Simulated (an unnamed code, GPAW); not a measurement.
# Work function of a 7-layer slab of Zn(0001) at several levels

Aim: the work function of both faces of a 7-layer slab of Zn(0001), and its spread over functionals and bases.

Main program and level: GPAW 26.7.0 and the unnamed code; unnamed-code plane waves; slab in vacuum with a dipole correction, relaxation, in the first sound run; inputs show where later runs differ.

## 1. The structure

The cell holds 7 atoms: 7 Zn. Cell: a = 2.660 Å, b = 2.660 Å, c = 30.811 Å, α = 90.0°, β = 90.0°, γ = 60.0°. Vacuum lies along c.

## 2. Relaxing the atoms

The atoms are relaxed first, since the surface dipole, and with it the work function, follows the positions of the outer layers. The lowest 3 atoms are held at bulk positions and keep their forces.

Contents of input.yaml:

```yaml
crystal:
  lattice:
    - [2.66, 0.0, 0.0]
    - [1.33, 2.3036275741, 0.0]
    - [0.0, 0.0, 30.81088]
  atoms:
    - { symbol: Zn, position: [0.0, 0.0, 0.2596485397] }
    - { symbol: Zn, position: [0.6666666667, 0.6666666667, 0.3397656932] }
    - { symbol: Zn, position: [0.0, 0.0, 0.4198828466] }
    - { symbol: Zn, position: [0.6666666667, 0.6666666667, 0.5] }
    - { symbol: Zn, position: [0.0, 0.0, 0.5801171534] }
    - { symbol: Zn, position: [0.6666666667, 0.6666666667, 0.6602343068] }
    - { symbol: Zn, position: [0.0, 0.0, 0.7403514603] }
kpoints:
  mp_grid: { grid: [14, 14, 1] }
hamiltonian:
  xc: pbe
scf:
  occupations: { method: fermi_dirac, width: 0.1 }
efield:
  axis: 3
  dipole_correction: true
  ramp_width: 0.05
relax:
  f_tol: 0.02
  max_steps: 60
  constraints: [{ sites: [0, 1, 2] }]
output:
  write_potential: true
  write_density: true
  volumetric_format: npy
```

On the command line:

```console
$ dft run input.yaml --threads 4 --pin off --max-ram 8192MiB --backend cpu --events-out ev --progress --plain --runs-dir out
```

Numbers of over 12 decimals in the logs are rounded to 6 here.

Output:

```text
Engine: dft, aarch64-unknown-linux-gnu
Pseudopotentials: kind: paw
Pseudopotential: Zn, paw, valence charge 12, recommended cutoff 420 eV (normal), Zn.paw
Functional definition: PBE
  parameter kappa = 0.804
  parameter beta = 0.066725
  exchange = pbe_x(kappa = kappa, mu = beta*pi^2/3)
  correlation = pbe_c(beta = beta)
Crystal: 7 atoms, lattice volume = 188.798 Å³
Basis set: ecut = 420 eV, 3769 PW (Γ), exchange–correlation on 36×36×432 points (8 copies of the dense FFT grid, shifted against one another)
Bands: 51, of which v1, the nominal top of the filled ones, is band 42 counted from 1 (41 counted from 0)
Symmetry: 6 space group operations
k-points: 24 of 196 (time reversal used)
Non-local potential: Zn, projectors of the file, l = 0: 2, l = 1: 2, l = 2: 3, l = 3: 1
PAW form: soft (Blöchl's): semilocal exchange-correlation on the pseudo side does not see the compensation charge
PAW one-centre angular grid: Zn, 590 points (default); XC on 64 Gauss nodes
Initial density: superposition of atomic densities (neutral atoms: chi_scale 0, normalization atom), corrected by the library's trained network
Initial wavefunctions: pseudopotential atomic-orbital guess
Functional: x = pbe(κ = 0.804, μ = 0.219515), c = pbe(β = 0.066725)
SCF iter   1: F=—  HF=-23232.990695 eV  |F-HF|=—  |Δ(HF+E_count)|=         —  Δρ=2.77e-3  dr2=6.71e-1  ethr=1.77e-3  p=0.000 e·Å  D=9.88e-14 V/Å  ΔV_dip=-0.00 eV  dr2_dipole=3.82e-6  V_vac-E_F(+/−)=4.13/4.13 eV  ⟨swp⟩=14.3  Hψ=7397  notcnv=0  defer=13
efield: sawtooth ramp at fractional position 0.9750 (placed from the atoms, in the widest stretch of the axis that holds none; the zero of the levels goes with the place), width 0.0500; the density the first Hamiltonian is built on has a dipole p = 0.000 e·Å; the dipole correction subtracts the counter field D = 9.88e-14 V/Å, which shifts the + side's vacuum level by -0.00 eV against the − side's; the planar-averaged density in the ramp window peaks in size at 2.5e-5 e/Å³
preconditioner: auto → LDOS  [metal: Δε(μ)=0.155 eV  Ē_g=10.571 eV  σ=0.100 eV  W_gap=0.35  n_scr=22 (ndim 8)  ℏωp=24.8 eV  f_vac=0.411  D(μ)=1.56/eV (n_scr^D=10)  β→1.0]
SCF iter   2: F=—  HF=-23232.972671 eV  |F-HF|=—  |Δ(HF+E_count)|=   1.80e-2  Δρ=2.09e-3  dr2=8.46e-2  ethr=7.99e-4  p=-0.000 e·Å  D=-6.40e-7 V/Å  ΔV_dip=0.00 eV  dr2_dipole=8.82e-6  V_vac-E_F(+/−)=4.09/4.09 eV  ⟨swp⟩=2.2  Hψ=1577  notcnv=0  defer=23
SCF iter   3: F=—  HF=-23232.968476 eV  |F-HF|=—  |Δ(HF+E_count)|=   4.19e-3  Δρ=1.05e-3  dr2=2.19e-3  ethr=1.01e-4  p=0.000 e·Å  D=9.46e-6 V/Å  ΔV_dip=-0.00 eV  dr2_dipole=1.57e-7  V_vac-E_F(+/−)=4.10/4.10 eV  ⟨swp⟩=2.7  Hψ=1975  notcnv=0  defer=23
SCF iter   4: F=—  HF=-23232.968131 eV  |F-HF|=—  |Δ(HF+E_count)|=   3.45e-4  Δρ=4.58e-4  dr2=3.34e-4  ethr=2.61e-6  p=-0.000 e·Å  D=-2.58e-6 V/Å  ΔV_dip=0.00 eV  dr2_dipole=8.16e-8  V_vac-E_F(+/−)=4.11/4.11 eV  ⟨swp⟩=2.1  Hψ=2302  notcnv=0  defer=23
SCF iter   5: F=—  HF=-23232.968028 eV  |F-HF|=—  |Δ(HF+E_count)|=   1.03e-4  Δρ=5.69e-5  dr2=6.75e-6  ethr=3.98e-7  p=-0.000 e·Å  D=-3.71e-6 V/Å  ΔV_dip=0.00 eV  dr2_dipole=4.37e-9  V_vac-E_F(+/−)=4.12/4.12 eV  ⟨swp⟩=2.5  Hψ=2497  notcnv=0  defer=23
SCF iter   6: F=-23232.968033 eV  HF=-23232.968033 eV  |F-HF|=2.29e-7  |Δ(HF+E_count)|=   4.91e-6  Δρ=1.46e-5  dr2=7.01e-7  ethr=8.04e-9  p=-0.000 e·Å  D=-9.00e-7 V/Å  ΔV_dip=0.00 eV  dr2_dipole=6.04e-12  V_vac-E_F(+/−)=4.12/4.12 eV  ⟨swp⟩=12.5  Hψ=13152  notcnv=0
SCF 1 converged in 6 iterations: F = -23232.968033 eV  dr2 = 7.01e-7
  Residual-converged pass: ⟨swp⟩=1.0  Hψ=1321  notcnv=0  max |occ|·‖R‖ = 7.1e-9 eV (tolerance 1.0e-8 eV)  dr2=7.01e-7  dr2_onsite=3.10e-8  max |Δocc| = 2.9e-11
  greatest PAW one-centre occupation: 0.982 electrons in one spin orbital (limit 2), on the Zn atom at site 6 (counted from 0), in its partial waves of l = 2
relax step   1: F+E_penalty+E_count = -23232.96803300 eV  Δ(F+E_penalty+E_count) = +0.000e0 eV  max|allowed force component| = 7.581e-2 eV/Å  Δτ_max = 0.0000 Å  (6 SCF iters, dr2 threshold 1.00e-5 eV, accepted)
Initial density: handed on by an earlier stage of this run
Initial wavefunctions: those handed on with the density
iter 1 solved again at ethr=9.68e-6 eV; its pass at ethr=3.10e-3 eV (dr2=8.13e-3 eV) is discarded
SCF iter   1: F=—  HF=-23232.969933 eV  |F-HF|=—  |Δ(HF+E_count)|=         —  Δρ=4.06e-4  dr2=9.77e-4  ethr=9.68e-6  p=-0.000 e·Å  D=-9.25e-7 V/Å  ΔV_dip=0.00 eV  dr2_dipole=6.43e-4  V_vac-E_F(+/−)=4.11/4.11 eV  ⟨swp⟩=2.0  Hψ=3649  notcnv=0  defer=21
efield: sawtooth ramp at fractional position 0.9750 (handed on by an earlier solve), width 0.0500; the density the first Hamiltonian is built on has a dipole p = -0.000 e·Å; the dipole correction subtracts the counter field D = -9.25e-7 V/Å, which shifts the + side's vacuum level by +0.00 eV against the − side's; the planar-averaged density in the ramp window peaks in size at 6.1e-6 e/Å³
preconditioner: auto → LDOS  [metal: Δε(μ)=0.097 eV  Ē_g=10.551 eV  σ=0.100 eV  W_gap=0.24  n_scr=22 (ndim 8)  ℏωp=24.8 eV  f_vac=0.410  D(μ)=1.73/eV (n_scr^D=12)  β→1.0]
SCF iter   2: F=—  HF=-23232.969955 eV  |F-HF|=—  |Δ(HF+E_count)|=   2.25e-5  Δρ=2.81e-4  dr2=1.23e-4  ethr=1.16e-6  p=0.001 e·Å  D=9.46e-4 V/Å  ΔV_dip=-0.03 eV  dr2_dipole=1.49e-5  V_vac-E_F(+/−)=4.09/4.12 eV  ⟨swp⟩=2.0  Hψ=2035  notcnv=0  defer=21
SCF iter   3: F=—  HF=-23232.969966 eV  |F-HF|=—  |Δ(HF+E_count)|=   1.11e-5  Δρ=3.00e-4  dr2=1.29e-4  ethr=1.47e-7  p=0.001 e·Å  D=6.24e-4 V/Å  ΔV_dip=-0.02 eV  dr2_dipole=1.60e-5  V_vac-E_F(+/−)=4.10/4.12 eV  ⟨swp⟩=2.0  Hψ=2209  notcnv=0  defer=21
SCF iter   4: F=—  HF=-23232.969918 eV  |F-HF|=—  |Δ(HF+E_count)|=   4.80e-5  Δρ=3.04e-5  dr2=1.08e-6  ethr=1.47e-7  p=0.001 e·Å  D=7.16e-4 V/Å  ΔV_dip=-0.02 eV  dr2_dipole=2.04e-8  V_vac-E_F(+/−)=4.10/4.12 eV  ⟨swp⟩=2.0  Hψ=2109  notcnv=0  defer=21
SCF iter   5: F=—  HF=-23232.969945 eV  |F-HF|=—  |Δ(HF+E_count)|=   2.72e-5  Δρ=7.40e-6  dr2=1.37e-7  ethr=1.29e-9  p=0.001 e·Å  D=7.59e-4 V/Å  ΔV_dip=-0.02 eV  dr2_dipole=3.58e-8  V_vac-E_F(+/−)=4.09/4.12 eV  ⟨swp⟩=3.3  Hψ=2896  notcnv=0  defer=21
SCF iter   6: F=-23232.969945 eV  HF=-23232.969945 eV  |F-HF|=1.14e-8  |Δ(HF+E_count)|=   1.08e-7  Δρ=1.55e-6  dr2=5.86e-9  ethr=1.19e-10  p=0.001 e·Å  D=7.59e-4 V/Å  ΔV_dip=-0.02 eV  dr2_dipole=3.44e-12  V_vac-E_F(+/−)=4.09/4.12 eV  ⟨swp⟩=11.0  Hψ=11126  notcnv=0
SCF 2 converged in 6 iterations: F = -23232.969945 eV  dr2 = 5.86e-9
relax step   2: F+E_penalty+E_count = -23232.96994541 eV  Δ(F+E_penalty+E_count) = -1.912e-3 eV  max|allowed force component| = 2.130e-2 eV/Å  Δτ_max = 0.0347 Å  (6 SCF iters, accepted)
SCF iter   1: F=—  HF=-23232.970177 eV  |F-HF|=—  |Δ(HF+E_count)|=         —  Δρ=2.85e-4  dr2=1.32e-3  ethr=5.13e-6  p=0.001 e·Å  D=7.59e-4 V/Å  ΔV_dip=-0.02 eV  dr2_dipole=9.55e-4  V_vac-E_F(+/−)=4.09/4.11 eV  ⟨swp⟩=4.2  Hψ=3342  notcnv=0  defer=22
efield: sawtooth ramp at fractional position 0.9750 (handed on by an earlier solve), width 0.0500; the density the first Hamiltonian is built on has a dipole p = 0.001 e·Å; the dipole correction subtracts the counter field D = 7.59e-4 V/Å, which shifts the + side's vacuum level by -0.02 eV against the − side's; the planar-averaged density in the ramp window peaks in size at 2.7e-6 e/Å³
preconditioner: auto → LDOS  [metal: Δε(μ)=0.085 eV  Ē_g=10.543 eV  σ=0.100 eV  W_gap=0.21  n_scr=22 (ndim 8)  ℏωp=24.8 eV  f_vac=0.409  D(μ)=1.73/eV (n_scr^D=12)  β→1.0]
SCF iter   2: F=—  HF=-23232.970214 eV  |F-HF|=—  |Δ(HF+E_count)|=   3.64e-5  Δρ=1.94e-4  dr2=5.14e-4  ethr=1.58e-6  p=0.001 e·Å  D=1.43e-3 V/Å  ΔV_dip=-0.04 eV  dr2_dipole=3.75e-4  V_vac-E_F(+/−)=4.07/4.12 eV  ⟨swp⟩=1.5  Hψ=1559  notcnv=0  defer=21
SCF iter   3: F=—  HF=-23232.970191 eV  |F-HF|=—  |Δ(HF+E_count)|=   2.23e-5  Δρ=1.41e-4  dr2=9.65e-5  ethr=6.12e-7  p=0.001 e·Å  D=1.14e-3 V/Å  ΔV_dip=-0.04 eV  dr2_dipole=5.55e-5  V_vac-E_F(+/−)=4.08/4.12 eV  ⟨swp⟩=2.0  Hψ=1849  notcnv=0  defer=21
SCF iter   4: F=—  HF=-23232.970206 eV  |F-HF|=—  |Δ(HF+E_count)|=   1.52e-5  Δρ=4.05e-5  dr2=1.40e-5  ethr=1.15e-7  p=0.001 e·Å  D=1.16e-3 V/Å  ΔV_dip=-0.04 eV  dr2_dipole=9.95e-6  V_vac-E_F(+/−)=4.08/4.12 eV  ⟨swp⟩=2.0  Hψ=1914  notcnv=0  defer=21
SCF iter   5: F=—  HF=-23232.970207 eV  |F-HF|=—  |Δ(HF+E_count)|=   1.53e-7  Δρ=1.24e-5  dr2=1.82e-6  ethr=1.67e-8  p=0.001 e·Å  D=1.14e-3 V/Å  ΔV_dip=-0.04 eV  dr2_dipole=1.19e-6  V_vac-E_F(+/−)=4.08/4.11 eV  ⟨swp⟩=2.0  Hψ=2030  notcnv=0  defer=21
SCF iter   6: F=—  HF=-23232.970207 eV  |F-HF|=—  |Δ(HF+E_count)|=   4.73e-8  Δρ=4.60e-6  dr2=5.51e-7  ethr=2.16e-9  p=0.001 e·Å  D=1.15e-3 V/Å  ΔV_dip=-0.04 eV  dr2_dipole=4.43e-7  V_vac-E_F(+/−)=4.08/4.11 eV  ⟨swp⟩=2.0  Hψ=1888  notcnv=0  defer=21
SCF iter   7: F=—  HF=-23232.970207 eV  |F-HF|=—  |Δ(HF+E_count)|=   7.44e-9  Δρ=1.41e-6  dr2=1.33e-7  ethr=6.56e-10  p=0.001 e·Å  D=1.15e-3 V/Å  ΔV_dip=-0.04 eV  dr2_dipole=1.09e-7  V_vac-E_F(+/−)=4.08/4.11 eV  ⟨swp⟩=1.4  Hψ=1295  notcnv=0  defer=21
SCF iter   8: F=-23232.970207 eV  HF=-23232.970207 eV  |F-HF|=9.64e-10  |Δ(HF+E_count)|=   8.12e-9  Δρ=5.97e-7  dr2=9.35e-10  ethr=1.19e-10  p=0.001 e·Å  D=1.16e-3 V/Å  ΔV_dip=-0.04 eV  dr2_dipole=3.74e-10  V_vac-E_F(+/−)=4.08/4.11 eV  ⟨swp⟩=9.7  Hψ=9698  notcnv=0
SCF 3 converged in 8 iterations: F = -23232.970207 eV  dr2 = 9.35e-10
relax step   3: F+E_penalty+E_count = -23232.97020659 eV  Δ(F+E_penalty+E_count) = -2.612e-4 eV  max|allowed force component| = 4.048e-3 eV/Å  Δτ_max = 0.0233 Å  (8 SCF iters, accepted)
NSCF: frozen V_eff on 24 k-points
the band table was solved once a step of the walk had ended and its energy, with any forces and stress, was formed, with the checks that follow a solve (6121 applications of the Hamiltonian). They found nothing against the state; the energy, forces and stress were not computed again (output.eigenvalues in the input reference)
WARN: The output density's exchange-correlation potential varies sharply where the density is thin. Do not read a vacuum level from v_tot or v_xc, or from such a field of the output density. On a cell that repeats whose density bears no net charge and no dipole along the vacuum's axis use v_es (v_loc + v_h of the components); under efield.dipole_correction with no amplitude use v_es + v_field, which holds any externa [...]
SCF converged after 8 iterations
Free energy (F): -23232.970207 eV
Harris-Foulkes:  -23232.970207 eV  (|F-HF|=9.64e-10)
Internal energy: -23232.912962 eV  (E = F + TS)
E sigma→0 (E₀):  -23232.941584 eV
Entropy (-TS):   -0.057244 eV (-8.178 meV/atom)
Fermi energy:    4.415508 eV
Dipole field:    D = 0.001133 V/Å  (p = 0.001182 e·Å, saw-weighted, corrected)
Work function:   Φ+ = 4.0797 eV   Φ− = 4.1146 eV
Levels:          The Fermi level and band energies are counted from a zero that moves with the ramp; work functions are not
--- Per-component energies (eV) ---
  E_band       = -206.221328
  E_kinetic    = 915.512071
  E_local      = -115487.754641  (includes V_loc(G=0)·N_el)
  E_nonlocal   = 4273.311027
  E_hartree    = 56600.596686
  E_xc         = -962.920839
  E_vxc        = -366.775642  (∫ρ·V_xc dr)
  E_paw        = -12773.266983  (= ΣΔE_a)
  E_vpaw       = -2741.707039  (= ΣTr[D̂ρ^β])
  E_aug_tail   = -0.002571  (compensation charges beyond the density's cutoff)
  E_efield     = 0.000001  (sawtooth field / dipole correction)
  E_vefield    = -0.000589  (∫n·V_field dr)
  E_ewald      = 44201.612287
  E_smearing   = -0.057244  (= −TS)
  E_closure    = -0.000000  (closes the sum)
  Σ components = -23232.970207   (vs F -23232.970207, Δ=0.00e0)
--- Forces (eV/Å), atoms counted from 1 ---
  atom   1  Zn     0.00000000    -0.00000000    -0.06619703
  atom   2  Zn     0.00000000     0.00000000     0.07728567
  atom   3  Zn     0.00000000    -0.00000000    -0.01055583
  atom   4  Zn    -0.00000000     0.00000000    -0.00150552
  atom   5  Zn    -0.00000000    -0.00000000    -0.00325462
  atom   6  Zn    -0.00000000     0.00000000     0.00404830
  atom   7  Zn    -0.00000000    -0.00000000     0.00017313
  max |Σ_I F_I| component: 5.90e-6 eV/Å
--- Band table (eV; the first three rows and the last of 24) ---
  k-point 0: bands = [... 38 lower, -2.5212, -2.2836, -1.1721, 0.3316, 1.5679, 3.5206, 5.3620, 7.0792, ... 5 higher]
  k-point 1: bands = [... 38 lower, -2.5250, -2.0843, -1.0153, 0.4508, 1.7735, 3.6730, 5.5074, 7.2199, ... 5 higher]
  k-point 2: bands = [... 38 lower, -2.3646, -1.6935, -0.6018, 0.8017, 2.3596, 4.1309, 5.9423, 7.6407, ... 5 higher]
  k-point 23: bands = [... 38 lower, 4.3502, 4.6894, 4.9822, 5.2737, 6.0652, 6.0837, 6.4255, 6.5317, ... 5 higher]
--- Relaxed structure (3 steps of the walk, 3 accepted, 0 SCFs on fresh bases) ---
  F+E_penalty+E_count = -23232.97020659 eV   max|allowed force component| = 4.048e-3 eV/Å
  atoms:
    - { symbol: Zn, position: [0, 0, 0.259649] }
    - { symbol: Zn, position: [0.666667, 0.666667, 0.339766] }
    - { symbol: Zn, position: [0, 0, 0.419883] }
    - { symbol: Zn, position: [0.666667, 0.666667, 0.499934] }
    - { symbol: Zn, position: [-3.9886706800588285e-19, 0, 0.579931] }
    - { symbol: Zn, position: [0.666667, 0.666667, 0.660011] }
    - { symbol: Zn, position: [4.03859064173125e-18, 0, 0.742236] }
```

Run time: 19 s. Hardware: 4 threads of Arm Neoverse V1, shared host; peak memory 0.6 GiB; 73 s of CPU time.

Step by step:

| step | energy less that of the first step (eV) | largest force component (eV/Å) |
| --- | --- | --- |
| 1 | 0.0000 | 0.0758 |
| 2 | -0.0019 | 0.0213 |
| 3 | -0.0022 | 0.0040 |

Forces are held to the 6 operations that the run works with; a distortion that breaks them can't arise in this run.

The atoms that moved most (Å):

| atom | dx | dy | dz | length |
| --- | --- | --- | --- | --- |
| Zn7 | 0.000 | 0.000 | 0.058 | 0.058 |
| Zn6 | 0.000 | 0.000 | -0.007 | 0.007 |
| Zn5 | 0.000 | 0.000 | -0.006 | 0.006 |

The relaxed structure:

```cif
data_structure
_symmetry_space_group_name_H-M 'P 1'
_symmetry_Int_Tables_number 1
_cell_length_a 2.6600
_cell_length_b 2.6600
_cell_length_c 30.8109
_cell_angle_alpha 90.000
_cell_angle_beta 90.000
_cell_angle_gamma 60.000
_cell_volume 188.80
loop_
_atom_site_label
_atom_site_type_symbol
_atom_site_fract_x
_atom_site_fract_y
_atom_site_fract_z
_atom_site_occupancy
Zn1 Zn 0.00000 0.00000 0.25965 1
Zn2 Zn 0.66667 0.66667 0.33977 1
Zn3 Zn 0.00000 0.00000 0.41988 1
Zn4 Zn 0.66667 0.66667 0.49993 1
Zn5 Zn 0.00000 0.00000 0.57993 1
Zn6 Zn 0.66667 0.66667 0.66001 1
Zn7 Zn 0.00000 0.00000 0.74224 1
```

Numbers from this step:

```yaml
free_energy: -23232.9702 eV
smearing_term_ts: 0.05724 eV
symmetry_operations: 6
upper_work_function: 4.080 eV
lower_work_function: 4.115 eV
dipole_along_the_normal: 0.001182 e·Å
dipole_field: 0.001133 V/Å
vacuum_level_above: 8.495 eV
vacuum_level_below: 8.530 eV
```

The electrostatic potential energy of an electron (with the applied field's), less the Fermi level, planar mean oscillates, so the rows of the table below give means over windows of 2.43 Å about each position, cut where the curve ends. Its maxima inside the range that stand out by 2 % of the span (Å: eV): 9.3: 0.647, 11.7: 0.695, 14.1: 0.672, 16.7: 0.662, 19.1: 0.678, 21.5: 0.900. Its minima: 8.0: -14.5, 10.4: -14.6, 13.0: -14.6, 15.4: -14.7, 17.8: -14.6, 20.4: -14.6, 22.8: -14.5.

Electrostatic potential energy of an electron (with the applied field's), less the Fermi level, planar mean against z; means over each step:

z (Å), electrostatic potential energy of an electron (with the applied field's), less the Fermi level, planar mean (eV) and a bar from the least value:
```
     1.22        4.1 ##############################
     3.65        4.1 ##############################
     6.08        2.9 ###########################
     8.51       -6.5 
    10.94       -6.6 
    13.37       -6.6 
    15.80       -6.6 
    18.23       -6.6 
    20.66       -6.6 
    23.09       -6.2 #
    25.52        3.9 #############################
    27.95        4.1 ##############################
    30.38        4.1 ##############################
```

The valence density, planar mean oscillates, so the rows of the table below give means over windows of 2.43 Å about each position, cut where the curve ends. Its maxima inside the range that stand out by 2 % of the span (Å: e/Å³): 8.0: 2.62, 10.4: 2.55, 13.0: 2.58, 15.4: 2.62, 17.8: 2.59, 20.4: 2.53, 22.8: 2.57. Its minima: 9.3: 0.145, 11.7: 0.147, 14.1: 0.148, 16.7: 0.148, 19.1: 0.147, 21.7: 0.135.

Valence density, planar mean against z; means over each step:

| z (Å) | valence density, planar mean (e/Å³) |
| --- | --- |
| 3.65 | 8.4e-5 |
| 6.08 | 0.0427 |
| 8.51 | 0.800 |
| 10.94 | 0.802 |
| 13.37 | 0.802 |
| 15.80 | 0.803 |
| 18.23 | 0.803 |
| 20.66 | 0.799 |
| 23.09 | 0.783 |
| 25.52 | 0.00676 |
| 27.95 | 1.4e-5 |

The relaxation lowered the energy of the cell by 0.00217 eV.

(Part 1 of 3 ends here.)

[Logs are printed without paths, hosts, clocks, repeated set-up lines and the standing remarks that a program may print on its own settings, such as how far it seeks lower states.]

[Hosts, paths, dates, database ids (printed as entryN), source tags and the programs' standing remarks are cut or masked in the printed files.]
